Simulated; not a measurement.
**V wire of staggered 4-rings: bands by functional and under strain**

Aim: is the V wire of staggered 4-rings a metal or a semiconductor?

Calculated with an electronic-structure code; DFT PBE, plane waves, PAW; relaxation of a wire's period, in the first sound run; inputs show where later runs differ.

### Step 1. Starting point

The cell holds 8 atoms: 8 V. Its edges and angles: a = 10.389 Å, b = 10.389 Å, c = 4.247 Å, α = 90.0°, β = 90.0°, γ = 90.0°. Vacuum lies along a and b. The structure's axis is c.

### Step 2. Relaxing the period

Band widths follow the bond lengths, so the wire is relaxed first. The atoms and the third cell vector are free; the box across stays fixed as vacuum. Moments are seeded so that a magnetic state can form if it lies lower. A Fermi-Dirac smearing is set since the result may be a metal. The pressure printed is a third of the stress's trace over the whole box, vacuum included; only the stress along the axis is relaxed.

Input file input.yaml:

```yaml
crystal:
  lattice:
    - [10.389, 0.0, 0.0]
    - [0.0, 10.389, 0.0]
    - [0.0, 0.0, 4.24664217]
  atoms:
    - { symbol: V, position: [0.327269227, 0.499987844, 0.0], spin: 2.4 }
    - { symbol: V, position: [0.499987844, 0.672706461, 0.0], spin: 2.4 }
    - { symbol: V, position: [0.499987844, 0.327269227, 0.0], spin: 2.4 }
    - { symbol: V, position: [0.672706461, 0.499987844, 0.0], spin: 2.4 }
    - { symbol: V, position: [0.377857339, 0.622118349, 0.5], spin: 2.4 }
    - { symbol: V, position: [0.377857339, 0.377857339, 0.5], spin: 2.4 }
    - { symbol: V, position: [0.622118349, 0.622118349, 0.5], spin: 2.4 }
    - { symbol: V, position: [0.622118349, 0.377857339, 0.5], spin: 2.4 }
magnetization:
  spin_polarized: true
kpoints:
  mp_grid: { grid: [1, 1, 19] }
scf:
  occupations: { method: fermi_dirac, width: 0.05 }
hamiltonian:
  xc: pbe
relax:
  cell: { fix: [a, b, alpha, beta, gamma] }
  max_steps: 60
```

On the command line:

```sh
> dft run input.yaml --threads 8 --pin off --max-ram 16384MiB --backend cpu --events-out ev --progress --plain --runs-dir out
```

Numbers of over 12 decimals in the logs are rounded to 6 here.

Log:

```text
Engine: dft, aarch64-unknown-linux-gnu
Pseudopotentials: kind: paw
Pseudopotential: V, paw, valence charge 13, recommended cutoff 420 eV (normal), V.paw
Functional definition: PBE
  parameter kappa = 0.804
  parameter beta = 0.066725
  exchange = pbe_x(kappa = kappa, mu = beta*pi^2/3)
  correlation = pbe_c(beta = beta)
Crystal: 8 atoms, lattice volume = 458.346 Å³
Basis set: ecut = 420 eV, 9003 PW (Γ), exchange–correlation on 144×144×60 points (8 copies of the dense FFT grid, shifted against one another)
Bands: 74, of which v1, the nominal top of the filled ones, is band 52 counted from 1 (51 counted from 0)
Symmetry: 16 space group operations
Space group: P4/mmm (ITA 123), of the structure as read, at distance tolerance 7.7e-5 Å
Magnetic group: BNS 123.339 (UNI 999), of the structure as read, at distance tolerance 7.7e-5 Å
k-points: 10 of 19
Non-local potential: V, projectors of the file, l = 0: 3, l = 1: 2, l = 2: 3, l = 3: 1
PAW form: soft (Blöchl's): semilocal exchange-correlation on the pseudo side does not see the compensation charge
PAW one-centre angular grid: V, 590 points (default); XC on 64 Gauss nodes
Initial density: superposition of atomic densities (neutral atoms: chi_scale 0, normalization atom)
Starting moments: Σ|m| = 19.2 μB on 8 of 8 sites
Initial wavefunctions: pseudopotential atomic-orbital guess
Functional: x = pbe(κ = 0.804, μ = 0.219515), c = pbe(β = 0.066725)
SCF iter   1: F=—  HF=-23279.946766 eV  |F-HF|=—  |Δ(HF+E_count)|=         —  Δρ=3.96e-2 (↑3.25e-2 ↓3.96e-2)  dr2=4.23e1  dr2_m=3.85e0  M=13.006 μB ∫|m|=13.023 μB  β_m=0.30  ethr=3.10e-3  ⟨swp⟩=8.1  Hψ=6370  notcnv=0
Mixer restart at iter 1: flushing history
preconditioner: auto → LDOS  [metal: Δε(μ)=0.018 eV  Ē_g=4.130 eV  σ=0.050 eV  W_gap=0.09  n_scr=78 (ndim 8)  ℏωp=11.0 eV  f_vac=0.542  D(μ)=12.36/eV (n_scr^D=86)]
spin=Collinear: LDOS preconditioning applied to the charge; magnetization (m = ρ↑ − ρ↓) channel mixes plain (no charge-response kernel on spin).
SCF iter   2: F=—  HF=-23278.940334 eV  |F-HF|=—  |Δ(HF+E_count)|=    1.01e0  Δρ=2.69e-2 (↑2.32e-2 ↓2.69e-2)  dr2=1.10e1  dr2_m=2.08e0  M=13.372 μB ∫|m|=13.388 μB  β_m=0.48  ethr=3.10e-3  ⟨swp⟩=3.0  Hψ=2699  notcnv=0  defer=88
SCF iter   3: F=—  HF=-23281.710465 eV  |F-HF|=—  |Δ(HF+E_count)|=    2.77e0  Δρ=1.77e-2 (↑1.77e-2 ↓1.27e-2)  dr2=3.86e-1  dr2_m=8.66e-1  M=12.186 μB ∫|m|=12.199 μB  β_m=0.70  ethr=3.10e-3  ⟨swp⟩=3.4  Hψ=2807  notcnv=0  defer=78
SCF iter   4: F=—  HF=-23282.929813 eV  |F-HF|=—  |Δ(HF+E_count)|=    1.22e0  Δρ=1.08e-2 (↑8.96e-3 ↓1.08e-2)  dr2=6.52e-2  dr2_m=3.86e-1  M=10.186 μB ∫|m|=10.199 μB  β_m=0.85  ethr=3.71e-4  ⟨swp⟩=4.3  Hψ=3517  notcnv=0  defer=84
SCF iter   5: F=—  HF=-23284.221601 eV  |F-HF|=—  |Δ(HF+E_count)|=         —  Δρ=1.39e-2 (↑1.39e-2 ↓1.09e-2)  dr2=1.61e-1  dr2_m=6.08e-1  M=5.560 μB ∫|m|=5.566 μB  β_m=1.00  ethr=6.27e-5  ⟨swp⟩=4.0  Hψ=3558  notcnv=0  defer=82  κ⁻¹=4.3e-3(r=3)
SCF iter   6: F=—  HF=-23284.067893 eV  |F-HF|=—  |Δ(HF+E_count)|=   1.54e-1  Δρ=5.71e-3 (↑5.71e-3 ↓2.93e-3)  dr2=2.89e-1  dr2_m=2.07e-2  M=4.592 μB ∫|m|=4.594 μB  β_m=0.85  ethr=4.81e-5  ⟨swp⟩=3.5  Hψ=3493  notcnv=0  defer=105
SCF iter   7: F=—  HF=-23284.084008 eV  |F-HF|=—  |Δ(HF+E_count)|=   1.61e-2  Δρ=4.28e-3 (↑4.28e-3 ↓2.73e-3)  dr2=2.34e-2  dr2_m=4.64e-2  M=4.584 μB ∫|m|=4.586 μB  β_m=0.76  ethr=4.81e-5  ⟨swp⟩=3.9  Hψ=3467  notcnv=0  defer=96
SCF iter   8: F=—  HF=-23284.070148 eV  |F-HF|=—  |Δ(HF+E_count)|=   1.39e-2  Δρ=7.65e-4 (↑7.65e-4 ↓7.37e-4)  dr2=3.25e-3  dr2_m=1.25e-3  M=4.258 μB ∫|m|=4.259 μB  β_m=0.86  ethr=2.25e-5  ⟨swp⟩=2.5  Hψ=2723  notcnv=0  defer=102
SCF iter   9: F=—  HF=-23284.076733 eV  |F-HF|=—  |Δ(HF+E_count)|=   6.58e-3  Δρ=9.39e-4 (↑6.86e-4 ↓9.39e-4)  dr2=8.53e-4  dr2_m=2.60e-3  M=4.065 μB ∫|m|=4.065 μB  β_m=0.91  ethr=3.13e-6  ⟨swp⟩=2.4  Hψ=2810  notcnv=0  defer=102
SCF iter  10: F=—  HF=-23284.079110 eV  |F-HF|=—  |Δ(HF+E_count)|=   2.38e-3  Δρ=4.76e-4 (↑4.76e-4 ↓3.50e-4)  dr2=1.70e-4  dr2_m=6.82e-4  M=3.786 μB ∫|m|=3.786 μB  β_m=0.95  ethr=8.20e-7  ⟨swp⟩=2.6  Hψ=2849  notcnv=0  defer=100
SCF iter  11: F=—  HF=-23284.079560 eV  |F-HF|=—  |Δ(HF+E_count)|=   4.50e-4  Δρ=3.06e-4 (↑3.06e-4 ↓1.64e-4)  dr2=1.79e-4  dr2_m=2.06e-4  M=3.554 μB ∫|m|=3.554 μB  β_m=0.98  ethr=1.63e-7  ⟨swp⟩=3.1  Hψ=3004  notcnv=0  defer=100
SCF iter  12: F=—  HF=-23284.079525 eV  |F-HF|=—  |Δ(HF+E_count)|=   3.51e-5  Δρ=1.74e-4 (↑1.74e-4 ↓1.17e-4)  dr2=7.43e-5  dr2_m=6.85e-5  M=3.522 μB ∫|m|=3.523 μB  β_m=0.99  ethr=1.63e-7  ⟨swp⟩=2.8  Hψ=2753  notcnv=0  defer=100
SCF iter  13: F=—  HF=-23284.079510 eV  |F-HF|=—  |Δ(HF+E_count)|=   1.45e-5  Δρ=7.24e-5 (↑7.24e-5 ↓4.47e-5)  dr2=2.01e-5  dr2_m=1.11e-5  M=3.540 μB ∫|m|=3.540 μB  β_m=0.99  ethr=7.14e-8  ⟨swp⟩=2.3  Hψ=2591  notcnv=0  defer=99
SCF iter  14: F=—  HF=-23284.079511 eV  |F-HF|=—  |Δ(HF+E_count)|=   7.41e-7  Δρ=3.91e-5 (↑3.33e-5 ↓3.91e-5)  dr2=9.99e-6  dr2_m=4.60e-6  M=3.543 μB ∫|m|=3.544 μB  β_m=1.00  ethr=1.93e-8  ⟨swp⟩=2.1  Hψ=2481  notcnv=0  defer=99
SCF iter  15: F=—  HF=-23284.079512 eV  |F-HF|=—  |Δ(HF+E_count)|=   7.73e-7  Δρ=2.33e-5 (↑2.03e-5 ↓2.33e-5)  dr2=1.26e-6  dr2_m=1.75e-6  M=3.546 μB ∫|m|=3.547 μB  β_m=1.00  ethr=9.61e-9  ⟨swp⟩=2.4  Hψ=2425  notcnv=0  defer=99
SCF iter  16: F=—  HF=-23284.079513 eV  |F-HF|=—  |Δ(HF+E_count)|=   9.58e-7  Δρ=9.02e-6 (↑9.02e-6 ↓7.68e-6)  dr2=1.58e-7  dr2_m=2.46e-7  M=3.556 μB ∫|m|=3.556 μB  β_m=1.00  ethr=1.21e-9  ⟨swp⟩=3.0  Hψ=2755  notcnv=0  defer=99
SCF iter  17: F=—  HF=-23284.079513 eV  |F-HF|=—  |Δ(HF+E_count)|=   1.68e-7  Δρ=2.96e-6 (↑2.24e-6 ↓2.96e-6)  dr2=3.58e-8  dr2_m=1.89e-8  M=3.559 μB ∫|m|=3.560 μB  β_m=1.00  ethr=1.52e-10  ⟨swp⟩=3.0  Hψ=3083  notcnv=0  defer=99
SCF iter  18: F=-23284.079513 eV  HF=-23284.079513 eV  |F-HF|=1.93e-8  |Δ(HF+E_count)|=   7.57e-8  Δρ=1.34e-6 (↑1.34e-6 ↓1.29e-6)  dr2=2.40e-8  dr2_m=1.30e-9  M=3.558 μB ∫|m|=3.559 μB  ethr=3.44e-11  ⟨swp⟩=1.9  Hψ=4969  notcnv=0
SCF 1 converged in 18 iterations: F = -23284.079513 eV  dr2 = 2.40e-8
  greatest PAW one-centre occupation: 1.000 electrons in one spin orbital (limit 2), on the V atom at site 3 (counted from 0), in its partial waves of l = 0
relax step   1: F+E_penalty+E_count = -23284.07951293 eV  Δ(F+E_penalty+E_count) = +0.000e0 eV  max|allowed force component| = 5.817e-1 eV/Å  Δτ_max = 0.0000 Å  P = -1.950 GPa  Ω = 458.346 Å³  fix = [a, b, alpha, beta, gamma]  reactions: a -1.442, b -1.442 GPa  (18 SCF iters, dr2 threshold 1.00e-7 eV, accepted)
Crystal: 8 atoms, lattice volume = 449.314 Å³
[...]
relax step  10: F+E_penalty+E_count = -23284.61646777 eV  Δ(F+E_penalty+E_count) = -1.112e-3 eV  max|allowed force component| = 7.265e-3 eV/Å  Δτ_max = 0.0008 Å  P = +0.001 GPa  Ω = 480.466 Å³  energy of the carried Pulay correction = -2.105e-3 eV  fix = [a, b, alpha, beta, gamma]  reactions: a -0.020, b -0.020 GPa  (8 SCF iters, dr2 threshold 1.17e-7 eV, accepted)
relax step  11: F+E_penalty+E_count = -23284.61941186 eV  Δ(F+E_penalty+E_count) = -2.944e-3 eV  max|allowed force component| = 6.851e-3 eV/Å  Δτ_max = 0.0000 Å  P = +0.009 GPa  Ω = 480.466 Å³  fix = [a, b, alpha, beta, gamma]  reactions: a -0.017, b -0.017 GPa  stress off target by 5.93e-2 GPa on what of the cell is left free  SCF on the basis re-selected at this cell (its energy is not comparable with the rows above)  (8 SCF iters)
relax step  12: F+E_penalty+E_count = -23284.61945023 eV  Δ(F+E_penalty+E_count) = -3.837e-5 eV  max|allowed force component| = 3.131e-4 eV/Å  Δτ_max = 0.0001 Å  P = -0.021 GPa  Ω = 480.835 Å³  energy of the carried Pulay correction = -3.593e-5 eV  fix = [a, b, alpha, beta, gamma]  reactions: a -0.032, b -0.032 GPa  (7 SCF iters, dr2 threshold 8.80e-9 eV, accepted)
iter 1 solved again at ethr=1.43e-6 eV; its pass at ethr=3.10e-3 eV (dr2=1.49e-3 eV) is discarded
SCF iter   1: F=—  HF=-23284.618987 eV  |F-HF|=—  |Δ(HF+E_count)|=         —  Δρ=6.68e-6 (↑6.68e-6 ↓6.66e-6)  dr2=7.59e-8  dr2_m=1.83e-10  M=-0.000 μB ∫|m|=0.000 μB  β_m=0.65  ethr=1.43e-6  ⟨swp⟩=4.0  Hψ=9735  notcnv=0
eigensolver tolerance schedule: the retry pair's looser diagonalisation over-reported the residual by 19653.71 of it (diagonalisation noise at an unbounded share of the residual, at the tolerance the schedule requests for it); recorded, not acted on — ethr = c·dr2/N_el stays at c = 1.0e-1
preconditioner: auto → LDOS  [metal: Δε(μ)=0.033 eV  Ē_g=2.924 eV  σ=0.050 eV  W_gap=0.17  n_scr=22 (ndim 8)  ℏωp=10.7 eV  f_vac=0.610  D(μ)=12.49/eV (n_scr^D=78)]
spin=Collinear: LDOS preconditioning applied to the charge; magnetization (m = ρ↑ − ρ↓) channel mixes plain (no charge-response kernel on spin).
SCF iter   2: F=—  HF=-23284.619410 eV  |F-HF|=—  |Δ(HF+E_count)|=   4.23e-4  Δρ=2.45e-6 (↑2.41e-6 ↓2.45e-6)  dr2=2.84e-8  dr2_m=1.08e-10  M=-0.000 μB ∫|m|=0.000 μB  β_m=0.41  ethr=7.30e-11  ⟨swp⟩=4.8  Hψ=4086  notcnv=0
SCF iter   3: F=—  HF=-23284.619422 eV  |F-HF|=—  |Δ(HF+E_count)|=   1.14e-5  Δρ=2.13e-6 (↑2.12e-6 ↓2.13e-6)  dr2=1.09e-8  dr2_m=9.42e-11  M=-0.000 μB ∫|m|=0.000 μB  β_m=0.70  ethr=2.73e-11  ⟨swp⟩=2.8  Hψ=1972  notcnv=0
SCF iter   4: F=—  HF=-23284.619475 eV  |F-HF|=—  |Δ(HF+E_count)|=   5.35e-5  Δρ=4.82e-7 (↑4.75e-7 ↓4.82e-7)  dr2=1.08e-9  dr2_m=3.92e-11  M=-0.000 μB ∫|m|=0.000 μB  β_m=0.84  ethr=1.05e-11  ⟨swp⟩=4.4  Hψ=2574  notcnv=0
SCF iter   5: F=—  HF=-23284.619478 eV  |F-HF|=—  |Δ(HF+E_count)|=   2.13e-6  Δρ=1.12e-7 (↑9.73e-8 ↓1.12e-7)  dr2=3.59e-10  dr2_m=8.53e-12  M=-0.000 μB ∫|m|=0.000 μB  β_m=0.92  ethr=1.04e-12  ⟨swp⟩=5.2  Hψ=3160  notcnv=0
SCF iter   6: F=—  HF=-23284.619478 eV  |F-HF|=—  |Δ(HF+E_count)|=   6.34e-8  Δρ=5.39e-8 (↑5.18e-8 ↓5.39e-8)  dr2=5.27e-11  dr2_m=7.52e-12  M=-0.000 μB ∫|m|=0.000 μB  β_m=0.96  ethr=1.00e-12  ⟨swp⟩=3.0  Hψ=2051  notcnv=0
SCF iter   7: F=-23284.619478 eV  HF=-23284.619478 eV  |F-HF|=3.64e-11  |Δ(HF+E_count)|=  9.24e-10  Δρ=3.24e-8 (↑3.00e-8 ↓3.24e-8)  dr2=2.57e-11  dr2_m=4.44e-13  M=-0.000 μB ∫|m|=0.000 μB  ethr=1.00e-12  ⟨swp⟩=3.0  Hψ=4855  notcnv=0
the starting moments were not kept: the SCF closed with an absolute magnetisation of 8.2e-6 μB, where they sum to 19.2 μB in size (8 sites). That is at most 0.1 of that sum. Measured as dr2_m measures the in/out step, that magnetisation stands 4.4e-12 eV from none, at or under the dr2_threshold of 8.0e-11 eV: it is no larger than a step whose dr2_m would equal this threshold.
SCF 13 converged in 7 iterations: F = -23284.619478 eV  dr2 = 2.57e-11
relax step  13: F+E_penalty+E_count = -23284.61947758 eV  Δ(F+E_penalty+E_count) = -2.735e-5 eV  max|allowed force component| = 3.148e-4 eV/Å  Δτ_max = 0.0000 Å  P = -0.021 GPa  Ω = 480.835 Å³  fix = [a, b, alpha, beta, gamma]  reactions: a -0.033, b -0.033 GPa  stress off target by 3.00e-3 GPa on what of the cell is left free  SCF on the basis re-selected at this cell (its energy is not comparable with the rows above)  (7 SCF iters)
basis re-selected at this cell: Δ(F+E_penalty+E_count) = -2.735e-5 eV, ΔP = -0.000 GPa vs the last step (what re-selecting the basis moved, of the pressure what is left beyond the Pulay correction that the steps carried, after the strain that the cell walked since its last selection, with what the two solves' SCF thresholds leave and, on support functions, any second-order correction that the steps lacked; it is no m [...]
SCF converged after 7 iterations
Magnetization: -0.0000 μB (52.0000 up, 52.0000 down)
Absolute magnetization: 0.0000 μB (∫|ρ↑−ρ↓|, with the PAW one-centre terms)
Spin contamination: 0.0000 ħ² per cell (⟨S²⟩ above its minimum at these occupations)
Per-site moments (μB) at R_I (Å): [(-7.252644586583244e-7, 0.963633), (-7.252644585613999e-7, 0.963633), (-7.252644585187105e-7, 0.963633), (-7.25264458529365e-7, 0.963633), (-6.181509695191284e-7, 0.964277), (-6.181509695224027e-7, 0.964277), (-6.181509695506229e-7, 0.964277), (-6.181509694247683e-7, 0.964277)]
Free energy (F): -23284.619478 eV
Harris-Foulkes:  -23284.619478 eV  (|F-HF|=3.64e-11)
Internal energy: -23284.513926 eV  (E = F + TS)
E sigma→0 (E₀):  -23284.566702 eV
Entropy (-TS):   -0.105551 eV (-13.194 meV/atom)
Fermi energy:    1.036877 eV
--- Per-component energies (eV) ---
  E_band       = -2773.371650
  E_kinetic    = 2685.904301
  E_local      = -39840.968695  (includes V_loc(G=0)·N_el)
  E_nonlocal   = -334.381538
  E_hartree    = 18813.873646
  E_xc         = -1029.377059
  E_vxc        = -1303.644052  (∫ρ·V_xc dr)
  E_paw        = -8917.668141  (= ΣΔE_a)
  E_vpaw       = -1608.031473  (= ΣTr[D̂ρ^β])
  E_aug_tail   = 0.002087  (compensation charges beyond the density's cutoff)
  E_ewald      = 5338.101473
  E_smearing   = -0.105551  (= −TS)
  E_closure    = -0.000000  (closes the sum)
  Σ components = -23284.619478   (vs F -23284.619478, Δ=0.00e0)
--- Forces (eV/Å), atoms counted from 1 ---
  atom   1  V      0.00002422     0.00000000     0.00000000
  atom   2  V      0.00000000    -0.00002422     0.00000000
  atom   3  V      0.00000000     0.00002422     0.00000000
  atom   4  V     -0.00002422    -0.00000000     0.00000000
  atom   5  V      0.00031478    -0.00031478     0.00000000
  atom   6  V      0.00031478     0.00031478     0.00000000
  atom   7  V     -0.00031478    -0.00031478     0.00000000
  atom   8  V     -0.00031478     0.00031478     0.00000000
  max |Σ_I F_I| component: 0.00e0 eV/Å
--- Stress (GPa, compression-positive) ---
       -0.032567       0.000000       0.000000
        0.000000      -0.032567       0.000000
        0.000000       0.000000       0.003003
  P = ⅓ Tr σ = -0.0207 GPa (-0.207 kbar)
--- Relaxed structure (11 steps of the walk, 10 accepted, 2 SCFs on fresh bases) ---
  F+E_penalty+E_count = -23284.61947758 eV   max|allowed force component| = 3.148e-4 eV/Å   (the final SCF, on the basis selected at the relaxed cell)
  cell:  # Å, volume = 480.8349 Å³
    - [10.389, 0.0, 0.0]
    - [0.0, 10.389, 0.0]
    - [0.0, 0.0, 4.455008]
  atoms:
    - { symbol: V, position: [0.340987, 0.499988, 0.0] }
    - { symbol: V, position: [0.499988, 0.658989, 0.0] }
    - { symbol: V, position: [0.499988, 0.340987, 0.0] }
    - { symbol: V, position: [0.658989, 0.499988, 0.0] }
    - { symbol: V, position: [0.387482, 0.612493, 0.500000] }
    - { symbol: V, position: [0.387482, 0.387482, 0.500000] }
    - { symbol: V, position: [0.612493, 0.612493, 0.500000] }
    - { symbol: V, position: [0.612493, 0.387482, 0.500000] }
```

Wall time 2.1 min (8 threads of Arm Neoverse V2, shared host); peak memory 2 GiB; 16 min of CPU time.

The steps of the relaxation:

```csv
step,energy less that of the first step (eV),largest force component (eV/Å),pressure (GPa),volume (Å³)
1,0.0000,0.5817,-1.95,458.35
2,-0.2020,0.2108,-0.45,449.31
3,-0.2275,0.1142,0.08,448.19
4,-0.1924,0.6136,1.60,450.64
5,-0.2619,0.0862,0.56,451.27
6,-0.3476,0.5706,1.65,462.30
7,-0.3812,0.8272,1.75,469.96
8,-0.5339,0.1167,0.16,478.75
9,-0.5358,0.0225,-0.13,482.13
10,-0.5370,0.0073,0.00,480.47
11*,-0.5399,0.0069,0.01,480.47
12,-0.5399,0.0003,-0.02,480.83
13*,-0.5400,0.0003,-0.02,480.83
```

Relaxation steps marked * repeat the geometry before them on a plane-wave basis chosen anew for their cell, so energy and pressure can jump there. Relaxation step 4 was tried and not accepted.

Forces are held to the 16 operations that the run works with; a distortion that breaks them can't arise in this run.

```
cell as run  before  after  change
      c (Å)   4.247  4.455  +4.9 %
```

The atoms that moved most (Å, along periodic axes as changes of fractional coordinates times the final cell, across vacuum about the mean position):

```
atom      dx      dy     dz  length
  V2   0.000  -0.143  0.000   0.143
  V4  -0.143   0.000  0.000   0.143
  V1   0.143   0.000  0.000   0.143
  V3   0.000   0.143  0.000   0.143
  V6   0.100   0.100  0.000   0.141
  V5   0.100  -0.100  0.000   0.141
  V8  -0.100   0.100  0.000   0.141
  V7  -0.100  -0.100  0.000   0.141
```

This step gave:

```
energy at zero smearing    : -23284.5667 eV
cell length along the wire : 4.455 Å
```

The cell's length comes to 4.455 Å with no moment.

(Part 1 of 3 ends here.)

[Logs are printed without paths, hosts, clocks, repeated set-up lines and the standing remarks that a program may print on its own settings, such as how far it seeks lower states.]

[Hosts, paths, dates, database ids (printed as entryN), source tags and the programs' standing remarks are cut or masked in the printed files.]
